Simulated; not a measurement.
# Dielectric response of HfO2 (110) films

Aim: the electronic and static ε of fluorite HfO2 (110) from films of several thicknesses in a field.

Main program and level: unnamed code; plane-wave DFT, PBEsol, built-in PAW.

Report form: the programs' logs are mostly left out.

**1. The structure**

The cell holds 12 atoms: 4 Hf and 8 O. Its edges and angles: a = 3.592 Å, b = 5.080 Å, c = 23.388 Å, α = 90.0°, β = 90.0°, γ = 90.0°. It derives from HfO2 (fluorite HfO2). Vacuum lies along c.

**2. Relaxing the slab, 12 atoms, units 4**

The structure is relaxed first, because levels and dipoles at a surface follow the positions of the outer atoms.

File input.yaml:

```yaml
crystal:
  lattice:
    - [3.59210245, 0.0, 0.0]
    - [0.0, 5.08, 0.0]
    - [0.0, 0.0, 23.3881536726]
  atoms:
    - { symbol: Hf, position: [0.5, 0.5, 0.384810196] }
    - { symbol: O, position: [0.0, 0.75, 0.384810196] }
    - { symbol: O, position: [0.0, 0.25, 0.384810196] }
    - { symbol: Hf, position: [0.0, 0.0, 0.4616033987] }
    - { symbol: O, position: [0.5, 0.25, 0.4616033987] }
    - { symbol: O, position: [0.5, 0.75, 0.4616033987] }
    - { symbol: Hf, position: [0.5, 0.5, 0.5383966013] }
    - { symbol: O, position: [0.0, 0.75, 0.5383966013] }
    - { symbol: O, position: [0.0, 0.25, 0.5383966013] }
    - { symbol: Hf, position: [0.0, 0.0, 0.615189804] }
    - { symbol: O, position: [0.5, 0.25, 0.615189804] }
    - { symbol: O, position: [0.5, 0.75, 0.615189804] }
kpoints:
  mp_grid: { grid: [8, 6, 1] }
hamiltonian:
  xc: pbesol
scf:
  occupations: { method: fixed }
  convergence: { dr2_threshold: 1.0e-09 }
efield:
  axis: 3
  dipole_correction: true
  ramp_position: 0.97
  ramp_width: 0.06
relax:
  f_tol: 0.003
  max_steps: 100
output:
  eigenvalues: true
  write_potential: true
  write_density: true
  volumetric_format: npy
```

Command:

```sh
dft run input.yaml --threads 4 --pin off --max-ram 12288MiB --backend cpu --events-out ev --progress --plain --runs-dir out
```

The job ended after 4.1 min (4 threads of Arm Neoverse V1, shared host; peak memory 1.4 GiB).

Step by step:

```csv
step,energy less that of the first step (eV),largest force component (eV/Å)
1,0.0000,4.5588
2,-1.5006,2.2409
3,-2.0007,1.1667
4,-2.1267,0.1451
5,-2.1343,0.0591
6,-2.1345,0.0093
7,-2.1345,0.0011
```

Forces are held to the 4 operations that the run works with; a distortion that breaks them can't arise in this run.

The atoms that moved most (Å):

```csv
atom,dx,dy,dz,length
Hf10,0.000,0.000,-0.300,0.300
Hf1,0.000,0.000,0.300,0.300
Hf4,0.000,0.000,-0.272,0.272
Hf7,0.000,0.000,0.272,0.272
O3,0.000,0.063,-0.021,0.067
O2,0.000,-0.063,-0.021,0.067
O12,0.000,0.063,0.021,0.067
O11,0.000,-0.063,0.021,0.067
```

Numbers from this step:

| Item | Value |
| --- | --- |
| gap on the k-mesh | 3.331 eV |
| dipole along the normal | -6.32e-8 e·Å |
| ionisation energy, upper face | 5.300 eV |
| electron affinity, upper face | 1.969 eV |

Running mean over 1.796 Å of the planar mean; the ramp of the sawtooth is left out. Electron's electrostatic potential energy less the highest filled level against z:

```csv
z (Å),electron's electrostatic potential energy less the highest filled level (eV)
3,5.30
4,5.30
5,5.30
6,5.29
7,5.16
8,1.78
9,-5.60
10,-8.54
11,-5.44
12,-4.25
13,-7.97
14,-7.52
15,-1.45
16,4.79
17,5.28
18,5.30
19,5.30
20,5.30
```

The relaxation took 7 steps and lowered the energy by 2.1 eV; the largest force on the free atoms ends at 0.0011 eV/Å.

The gap is 3.33 eV, with the valence edge 5.30 eV and the conduction edge 1.97 eV under the upper vacuum level.

**3. Atoms held, 12 atoms, units 4, field 0.05 V/Å**

A sawtooth potential applies the field, turning back in the middle of the vacuum. With the dipole correction the typed value is the field outside the slab. The induced dipole is small, so the SCF threshold is tight.

File input.yaml:

```yaml
crystal:
  lattice:
    - [3.59210245, 0.0, 0.0]
    - [0.0, 5.08, 0.0]
    - [0.0, 0.0, 23.3881536726]
  atoms:
    - { symbol: Hf, position: [0.5, 0.5, 0.3976524123] }
    - { symbol: O, position: [0.0, 0.7375835365, 0.3839038649] }
    - { symbol: O, position: [0.0, 0.2624164635, 0.3839038649] }
    - { symbol: Hf, position: [0.0, 0.0, 0.4499606251] }
    - { symbol: O, position: [0.5, 0.243258767, 0.4621673615] }
    - { symbol: O, position: [0.5, 0.756741233, 0.4621673615] }
    - { symbol: Hf, position: [0.5, 0.5, 0.5500393744] }
    - { symbol: O, position: [0.0, 0.7432587658, 0.5378326388] }
    - { symbol: O, position: [0.0, 0.2567412342, 0.5378326388] }
    - { symbol: Hf, position: [0.0, 0.0, 0.6023475876] }
    - { symbol: O, position: [0.5, 0.2375835377, 0.6160961351] }
    - { symbol: O, position: [0.5, 0.7624164623, 0.6160961351] }
kpoints:
  mp_grid: { grid: [8, 6, 1] }
hamiltonian:
  xc: pbesol
scf:
  occupations: { method: fixed }
  convergence: { dr2_threshold: 1.0e-10 }
efield:
  axis: 3
  dipole_correction: true
  ramp_position: 0.97
  ramp_width: 0.06
  amplitude: 0.05
output:
  write_potential: true
  write_density: true
  volumetric_format: npy
```

Run time: 41 s. Hardware: 4 threads; peak memory 1.5 GiB.

Numbers from this step:

| Item | Value |
| --- | --- |
| gap on the k-mesh | 3.318 eV |
| dipole along the normal | 0.03106 e·Å |

The dipole is 0.0311 e·Å, and the gap on the mesh 3.318 eV.

**4. Single point, 12 atoms, units 4, field -0.05 V/Å**

Edit input.yaml of step 3 so:

```diff
@@ -30,3 +30,3 @@
   ramp_width: 0.06
-  amplitude: 0.05
+  amplitude: -0.05
 output:
```

Run time: 41 s. Hardware: 4 threads; peak memory 1.5 GiB; 2.7 min of CPU time.

The dipole is -0.0311 e·Å, and the gap on the mesh 3.318 eV.

**5. Response with the atoms held, 12 atoms, units 4**

This step: plane-wave DFT, PBEsol, built-in PAW; response to a field along the normal, atoms held.

The two fields give this film's response with the atoms held: the electronic part.

This step gave:

```
equivalent conductor thickness p/(ε₀AE) : 6.160 Å
distance between the outer atoms        : 5.431 Å
thickness                               : 7.184 Å
```

Local field over the applied field, running mean. From the potentials at -0.05 and 0.05 V/Å; running mean over 1.796 Å, taken twice. The local field over applied field by z:

```csv
z (Å),local field over applied field
4.5,0.999
5.0,0.998
5.5,0.993
6.0,0.981
6.5,0.946
7.0,0.872
7.5,0.746
8.0,0.578
8.5,0.403
9.0,0.262
9.5,0.179
10.0,0.159
10.5,0.180
11.0,0.217
11.5,0.242
12.0,0.239
12.5,0.209
13.0,0.173
13.5,0.159
14.0,0.192
14.5,0.289
15.0,0.441
15.5,0.618
16.0,0.778
16.5,0.893
17.0,0.957
17.5,0.985
18.0,0.995
18.5,0.998
19.0,1.000
```

Electrons, planar mean, per unit field. Induced electron density against z:

z (Å), induced electron density (e/Å³ per V/Å) and a bar from the least value:
```
      4.5    0.00000 ###############
      5.0    0.00001 ###############
      5.5    0.00002 ###############
      6.0    0.00008 ###############
      6.5    0.00023 ################
      7.0    0.00067 ##################
      7.5    0.00171 #######################
      8.0    0.00326 ##############################
      8.5    0.00281 ############################
      9.0    0.00141 ######################
      9.5   -0.00065 ############
     10.0    0.00028 ################
     10.5   -0.00049 #############
     11.0   -0.00113 ##########
     11.5   -0.00086 ###########
     12.0    0.00123 #####################
     12.5    0.00118 #####################
     13.0   -0.00006 ###############
     13.5    0.00015 ################
     14.0    0.00005 ###############
     14.5   -0.00123 ##########
     15.0   -0.00332 
     15.5   -0.00294 ##
     16.0   -0.00141 #########
     16.5   -0.00053 #############
     17.0   -0.00018 ##############
     17.5   -0.00006 ###############
     18.0   -0.00002 ###############
     18.5   -0.00001 ###############
     19.0    0.00000 ###############
```

By hand: between -0.05 and 0.05 V/Å the dipole changes by 0.06212 e·Å, a slope of 0.6212 e·Å²/V. A perfect conductor of thickness t has p = ε₀AEt, so t = 180.95 × 0.6212 / 18.248 = 6.16 Å (e/ε₀ = 180.95 V·Å, A in Å²).

The induced dipole is that of a conductor 6.16 Å thick.

**6. Field on, atoms free, 12 atoms, field 0.05 V/Å**

This step: plane-wave DFT, PBEsol, built-in PAW.

Now the atoms may follow the field. A weak field makes forces of meV/Å to tens of meV/Å, so the force tolerance is set well below the usual one.

Edit input.yaml of step 4 so:

```diff
@@ -30,3 +30,6 @@
   ramp_width: 0.06
-  amplitude: -0.05
+  amplitude: 0.05
+relax:
+  f_tol: 0.0006
+  max_steps: 70
 output:
```

It took 1.7 min on 4 threads; peak memory 1.3 GiB; 6.8 min of CPU time.

No atom moved by 0.005 Å in the relaxation.

This step gave:

| Item | Value |
| --- | --- |
| gap on the k-mesh | 3.330 eV |
| dipole along the normal | 0.03588 e·Å |

The relaxation took 5 steps and lowered the energy by 1.2e-4 eV; the largest force on the free atoms ends at 3.3e-4 eV/Å.

The dipole is 0.0359 e·Å, and the gap on the mesh 3.330 eV.

**7. Field on, atoms free, 12 atoms, field -0.05 V/Å**

The opposite sign, again from the field-free geometry; the difference of the two cancels what relaxes without a field.

Edit input.yaml of step 6 so:

```diff
@@ -30,3 +30,3 @@
   ramp_width: 0.06
-  amplitude: 0.05
+  amplitude: -0.05
 relax:
```

Run time: 1.8 min. Hardware: 4 threads; peak memory 1.3 GiB; 7 min of CPU time.

No atom moved by 0.005 Å in the relaxation.

The relaxation took 5 steps and lowered the energy by 1.2e-4 eV; the largest force on the free atoms ends at 3.3e-4 eV/Å.

The dipole is -0.0359 e·Å, and the gap on the mesh 3.330 eV.

**8. Response with the atoms relaxed, 12 atoms, units 4**

This step: plane-wave DFT, PBEsol, built-in PAW; response to a field along the normal, atoms relaxed.

The two relaxed runs give the static response.

Numbers from this step:

| Item | Value |
| --- | --- |
| equivalent conductor thickness p/(ε₀AE) | 7.116 Å |
| distance between the outer atoms | 5.430 Å |

Local field over the applied field, running mean. From the potentials at -0.05 and 0.05 V/Å; running mean over 1.796 Å, taken twice. Local field over applied field against z:

```csv
z (Å),local field over applied field
4.5,0.999
5.0,0.998
5.5,0.994
6.0,0.982
6.5,0.946
7.0,0.861
7.5,0.734
8.0,0.564
8.5,0.356
9.0,0.162
9.5,-0.00400
10.0,-0.0656
10.5,-0.00919
11.0,0.0909
11.5,0.185
12.0,0.171
12.5,0.0668
13.0,-0.0285
13.5,-0.0644
14.0,0.0294
14.5,0.204
15.0,0.402
15.5,0.608
16.0,0.766
16.5,0.884
17.0,0.957
17.5,0.985
18.0,0.995
18.5,0.999
19.0,1.000
```

The induced dipole is that of a conductor 7.12 Å thick.

**9. Relaxing the slab, 18 atoms, units 6**

This step: plane-wave DFT, PBEsol, built-in PAW.

System of this step: HfO2 (110), 6 units. The cell holds 18 atoms: 6 Hf and 12 O. Its edges and angles: a = 3.592 Å, b = 5.080 Å, c = 26.980 Å, α = 90.0°, β = 90.0°, γ = 90.0°. It derives from HfO2 (fluorite HfO2). Vacuum lies along c.

The next thickness, treated alike, so that differences show the interior and the faces cancel.

File input.yaml:

```yaml
crystal:
  lattice:
    - [3.59210245, 0.0, 0.0]
    - [0.0, 5.08, 0.0]
    - [0.0, 0.0, 26.9802561211]
  atoms:
    - { symbol: Hf, position: [0.5, 0.5, 0.3335772633] }
    - { symbol: O, position: [0.0, 0.75, 0.3335772633] }
    - { symbol: O, position: [0.0, 0.25, 0.3335772633] }
    - { symbol: Hf, position: [0.0, 0.0, 0.400146358] }
    - { symbol: O, position: [0.5, 0.25, 0.400146358] }
    - { symbol: O, position: [0.5, 0.75, 0.400146358] }
    - { symbol: Hf, position: [0.5, 0.5, 0.4667154527] }
    - { symbol: O, position: [0.0, 0.75, 0.4667154527] }
    - { symbol: O, position: [0.0, 0.25, 0.4667154527] }
    - { symbol: Hf, position: [0.0, 0.0, 0.5332845473] }
    - { symbol: O, position: [0.5, 0.25, 0.5332845473] }
    - { symbol: O, position: [0.5, 0.75, 0.5332845473] }
    - { symbol: Hf, position: [0.5, 0.5, 0.599853642] }
    - { symbol: O, position: [0.0, 0.75, 0.599853642] }
    - { symbol: O, position: [0.0, 0.25, 0.599853642] }
    - { symbol: Hf, position: [0.0, 0.0, 0.6664227367] }
    - { symbol: O, position: [0.5, 0.25, 0.6664227367] }
    - { symbol: O, position: [0.5, 0.75, 0.6664227367] }
kpoints:
  mp_grid: { grid: [8, 6, 1] }
hamiltonian:
  xc: pbesol
scf:
  occupations: { method: fixed }
  convergence: { dr2_threshold: 1.0e-09 }
efield:
  axis: 3
  dipole_correction: true
  ramp_position: 0.97
  ramp_width: 0.06
relax:
  f_tol: 0.003
  max_steps: 100
output:
  eigenvalues: true
  write_potential: true
  write_density: true
  volumetric_format: npy
  elf: true
```

Elapsed: 9.4 min, on 4 threads; peak memory 2.1 GiB; 37 min of CPU time.

The steps of the relaxation:

```csv
step,energy less that of the first step (eV),largest force component (eV/Å)
1,0.0000,4.5562
2,-1.3823,1.5667
3,-1.7247,0.9881
4,-1.8789,0.4743
5,-1.8949,0.2376
6,-1.9089,0.0391
7,-1.9091,0.0048
8,-1.9091,0.0013
```

The run keeps the 4 symmetry operations that it works with, so distortions that break them were not tested.

The atoms that moved most (Å):

```csv
atom,dx,dy,dz,length
Hf16,0.000,0.000,-0.298,0.298
Hf1,0.000,0.000,0.298,0.298
Hf13,0.000,0.000,0.199,0.199
Hf4,0.000,0.000,-0.199,0.199
Hf7,0.000,0.000,0.151,0.151
Hf10,0.000,0.000,-0.151,0.151
O18,0.000,0.059,-0.013,0.061
O17,0.000,-0.059,-0.013,0.061
```

The relaxation took 8 steps and lowered the energy by 1.9 eV; the largest force on the free atoms ends at 0.0013 eV/Å.

The gap is 3.27 eV, with the valence edge 5.10 eV and the conduction edge 1.83 eV under the upper vacuum level.

**10. Atoms held, 18 atoms, units 6, field 0.05 V/Å**

File input.yaml:

```yaml
crystal:
  lattice:
    - [3.59210245, 0.0, 0.0]
    - [0.0, 5.08, 0.0]
    - [0.0, 0.0, 26.9802561211]
  atoms:
    - { symbol: Hf, position: [0.5, 0.5, 0.3446391374] }
    - { symbol: O, position: [0.0, 0.7383049929, 0.3340643922] }
    - { symbol: O, position: [0.0, 0.2616950071, 0.3340643922] }
    - { symbol: Hf, position: [0.0, 0.0, 0.3927551589] }
    - { symbol: O, position: [0.5, 0.2452855014, 0.4013262237] }
    - { symbol: O, position: [0.5, 0.7547144986, 0.4013262237] }
    - { symbol: Hf, position: [0.5, 0.5, 0.4723273986] }
    - { symbol: O, position: [0.0, 0.7470713526, 0.4666348722] }
    - { symbol: O, position: [0.0, 0.2529286474, 0.4666348722] }
    - { symbol: Hf, position: [0.0, 0.0, 0.5276726017] }
    - { symbol: O, position: [0.5, 0.2470713532, 0.5333651279] }
    - { symbol: O, position: [0.5, 0.7529286468, 0.5333651279] }
    - { symbol: Hf, position: [0.5, 0.5, 0.6072448412] }
    - { symbol: O, position: [0.0, 0.745285501, 0.5986737762] }
    - { symbol: O, position: [0.0, 0.254714499, 0.5986737762] }
    - { symbol: Hf, position: [0.0, 0.0, 0.6553608626] }
    - { symbol: O, position: [0.5, 0.238304993, 0.6659356077] }
    - { symbol: O, position: [0.5, 0.761695007, 0.6659356077] }
kpoints:
  mp_grid: { grid: [8, 6, 1] }
hamiltonian:
  xc: pbesol
scf:
  occupations: { method: fixed }
  convergence: { dr2_threshold: 1.0e-10 }
efield:
  axis: 3
  dipole_correction: true
  ramp_position: 0.97
  ramp_width: 0.06
  amplitude: 0.05
output:
  write_potential: true
  write_density: true
  volumetric_format: npy
```

Wall time 97 s (4 threads); peak memory 2.4 GiB; 6.4 min of CPU time.

The dipole is 0.0458 e·Å, and the gap on the mesh 3.201 eV.

**11. Atoms held, 18 atoms, units 6, field -0.05 V/Å**

Edit input.yaml of step 10 so:

```diff
@@ -36,3 +36,3 @@
   ramp_width: 0.06
-  amplitude: 0.05
+  amplitude: -0.05
 output:
```

Run time: 97 s. Hardware: 4 threads; peak memory 2.4 GiB.

The dipole is -0.0458 e·Å, and the gap on the mesh 3.201 eV.

**12. Response with the atoms held, 18 atoms, units 6**

This step: plane-wave DFT, PBEsol, built-in PAW; response to a field along the normal, atoms held.

Local field over the applied field, running mean. From the potentials at -0.05 and 0.05 V/Å; running mean over 1.796 Å, taken twice. Table of local field over applied field by z:

```csv
z (Å),local field over applied field
5,0.998
6,0.980
7,0.871
8,0.578
9,0.263
10,0.158
11,0.201
12,0.218
13,0.179
14,0.180
15,0.219
16,0.200
17,0.157
18,0.268
19,0.585
20,0.875
21,0.981
22,0.998
```

The induced dipole is that of a conductor 9.09 Å thick.

**13. Relaxation, 27 atoms, units 9**

This step: plane-wave DFT, PBEsol, built-in PAW.

System of this step: HfO2 (110), 9 units. The cell holds 27 atoms: 9 Hf and 18 O. Cell: a = 3.592 Å, b = 5.080 Å, c = 32.368 Å, α = 90.0°, β = 90.0°, γ = 90.0°. It derives from HfO2 (fluorite HfO2). Vacuum lies along c.

File input.yaml:

```yaml
crystal:
  lattice:
    - [3.59210245, 0.0, 0.0]
    - [0.0, 5.08, 0.0]
    - [0.0, 0.0, 32.3684097937]
  atoms:
    - { symbol: Hf, position: [0.5, 0.5, 0.2780488772] }
    - { symbol: O, position: [0.0, 0.75, 0.2780488772] }
    - { symbol: O, position: [0.0, 0.25, 0.2780488772] }
    - { symbol: Hf, position: [0.0, 0.0, 0.3335366579] }
    - { symbol: O, position: [0.5, 0.25, 0.3335366579] }
    - { symbol: O, position: [0.5, 0.75, 0.3335366579] }
    - { symbol: Hf, position: [0.5, 0.5, 0.3890244386] }
    - { symbol: O, position: [0.0, 0.75, 0.3890244386] }
[... 15 atom lines left out ...]
    - { symbol: O, position: [0.5, 0.75, 0.6664633421] }
    - { symbol: Hf, position: [0.5, 0.5, 0.7219511228] }
    - { symbol: O, position: [0.0, 0.75, 0.7219511228] }
    - { symbol: O, position: [0.0, 0.25, 0.7219511228] }
kpoints:
  mp_grid: { grid: [8, 6, 1] }
hamiltonian:
  xc: pbesol
scf:
  occupations: { method: fixed }
  convergence: { dr2_threshold: 1.0e-09 }
efield:
  axis: 3
  dipole_correction: true
  ramp_position: 0.97
  ramp_width: 0.06
relax:
  f_tol: 0.003
  max_steps: 100
output:
  eigenvalues: true
  dos: { projected: true, e_range: [-7, 7] }
  write_potential: true
  write_density: true
  volumetric_format: npy
checkpoint:
  write: rel9.run
  compress: false
  write_wavefunctions: false
```

It took 18 min on 4 threads; peak memory 3.4 GiB; 71 min of CPU time.

Relaxation path:

```csv
step,energy less that of the first step (eV),largest force component (eV/Å)
1,0.0000,4.5555
2,-1.3706,1.5260
3,-1.6929,0.7647
4,-1.7783,0.2247
5,-1.7893,0.0204
6,-1.7894,0.0022
```

The run keeps the 4 symmetry operations that it works with, so distortions that break them were not tested.

The atoms that moved most (Å):

```csv
atom,dx,dy,dz,length
Hf25,0.000,0.000,-0.329,0.329
Hf1,0.000,0.000,0.329,0.329
Hf7,0.000,0.000,0.129,0.129
Hf19,0.000,0.000,-0.129,0.129
Hf4,0.000,0.000,-0.125,0.125
Hf22,0.000,0.000,0.125,0.125
O26,0.000,-0.058,-0.064,0.086
O27,0.000,0.058,-0.064,0.086
```

Running mean over 1.796 Å of the planar mean; the ramp of the sawtooth is left out. The electron's electrostatic potential energy less the highest filled level by z:

z (Å), electron's electrostatic potential energy less the highest filled level (eV) and a bar from the least value:
```
        4       4.97 ##############################
        5       4.97 ##############################
        6       4.97 ##############################
        7       4.85 ##############################
        8       1.98 #######################
        9      -5.27 #######
       10      -8.39 
       11      -6.52 ####
       12      -5.39 #######
       13      -6.64 ####
       14      -6.97 ###
       15      -6.45 ####
       16      -6.24 #####
       17      -6.38 #####
       18      -6.70 ####
       19      -6.98 ###
       20      -5.69 ######
       21      -5.71 ######
       22      -8.23 
       23      -7.03 ###
       24      -1.02 #################
       25       4.58 #############################
       26       4.95 ##############################
       27       4.97 ##############################
       28       4.97 ##############################
       29       4.97 ##############################
```

The relaxation took 6 steps and lowered the energy by 1.8 eV; the largest force on the free atoms ends at 0.0022 eV/Å.

The gap is 3.18 eV, with the valence edge 4.97 eV and the conduction edge 1.79 eV under the upper vacuum level.

[end of part 1 of 2]

[Logs are printed without paths, hosts, clocks, repeated set-up lines and the standing remarks that a program may print on its own settings, such as how far it seeks lower states.]

[Hosts, paths, dates, database ids (printed as entryN), source tags and the programs' standing remarks are cut or masked in the printed files.]

[Maps of the electrostatic potential energy from the program leave out the sawtooth potential of an applied field or a dipole correction, so their vacuum need not be flat; planar profiles and work functions include it.]
